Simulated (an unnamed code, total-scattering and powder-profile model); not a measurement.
# One structure, several PDFs: MoH2

Space group Fm-3m (no. 225), a = 4.3962 Å.

```csv
site,atom,x,y,z
4a,Mo,0,0,0
8c,H,1/4,1/4,3/4
```

A made-up structure: cell and coordinates come from a r2SCAN relaxation of a made-up starting structure.

G(r) = 4πr[ρ(r) − ρ₀] is calculated in real space: each pair gives a Gaussian of variance (Ui + Uj)(1 − δ₂/r² + Qbroad²r²) and weight bi bj/⟨b⟩², damped by exp(−(Qdamp r)²/2) and cut at Qmax. Base settings: X-ray weights (bi = Z) (H as D), Uiso Mo 0.0117, H 0.022 Å², Qmax 22 Å⁻¹, Qdamp 0.02 Å⁻¹, Qbroad 0.017 Å⁻¹, δ₂ 2 Å², r up to 10.0 Å.

Maxima of clear prominence from the shortest distance on (24 at most), r in Å (G in Å⁻²): 3.11 (25.2), 4.39 (2.6), 5.39 (23.4), 6.22 (3.6), 6.95 (13.0), 7.62 (-5.0), 8.23 (28.2), 9.33 (11.9), 9.83 (1.7).

Change: Qmax to 16.

Maxima: 3.11 (24.4), 4.41 (2.7), 5.38 (22.7), 6.23 (3.3), 6.95 (12.4), 7.62 (-5.1), 8.23 (27.8), 9.33 (11.3), 9.84 (2.2). Against the base, the maximum nearest 3.11 Å goes from 25.2 to 24.4 Å⁻² (shells may merge or split there), the r.m.s. of G beyond 7.0 Å goes from 9.90 to 9.91, the largest change of G is -0.8 Å⁻², at 3.1 Å and the ripple well below the shortest distance goes from 0.01 to 0.10. Qmax sets the resolution: a lower cut widens all peaks alike and adds ripples of period 2π/Qmax.

Change: Qmax to 35.

Maxima: 3.11 (25.3), 4.40 (2.6), 5.38 (23.4), 6.22 (3.6), 6.95 (13.0), 7.62 (-5.0), 8.23 (28.3), 9.33 (12.0), 9.83 (1.8). Against the base, the maximum nearest 3.11 Å goes from 25.2 to 25.3 Å⁻² (shells may merge or split there), the r.m.s. of G beyond 7.0 Å goes from 9.90 to 9.90 and the largest change of G is +0.1 Å⁻², at 3.1 Å. Qmax sets the resolution: a lower cut widens all peaks alike and adds ripples of period 2π/Qmax.

Change: δ₂ to 0.

Maxima: 3.11 (21.9), 4.40 (2.0), 5.39 (22.3), 6.22 (3.3), 6.95 (12.5), 7.62 (-5.1), 8.23 (27.7), 9.33 (11.7), 9.83 (1.6). Against the base, the maximum nearest 3.11 Å goes from 25.2 to 21.9 Å⁻² (shells may merge or split there), the r.m.s. of G beyond 7.0 Å goes from 9.90 to 9.75 and the largest change of G is -3.3 Å⁻², at 3.1 Å. δ₂ narrows mostly the nearest peaks, as correlated motion does.

**Question.** One more setting was changed from the base, and the maxima became 3.11 (23.6), 4.39 (2.2), 5.38 (19.1), 6.22 (2.8), 6.95 (9.2), 7.63 (-3.4), 8.23 (17.6), 9.33 (6.5), 9.83 (0.9). Which, and how?

Against the base, the maximum nearest 3.11 Å goes from 25.2 to 23.6 Å⁻² (shells may merge or split there), the r.m.s. of G beyond 7.0 Å goes from 9.90 to 6.10 and the largest change of G is -10.5 Å⁻², at 8.2 Å. The change: Qdamp to 0.12. Qdamp scales G by exp(−(Qdamp r)²/2), so it lowers the near peaks least.

Measured cost of a run of the study that this comes from (unnamed code, cell relaxation, r2SCAN, MoH2, 3 atoms, k-mesh 10×10×10, cutoff 500 eV): 2.3 s on 4 threads of Arm Neoverse V2, shared host.

[Logs are printed without paths, hosts, clocks, repeated set-up lines and the standing remarks that a program may print on its own settings, such as how far it seeks lower states.]

[A formula made up here can match a known compound.]
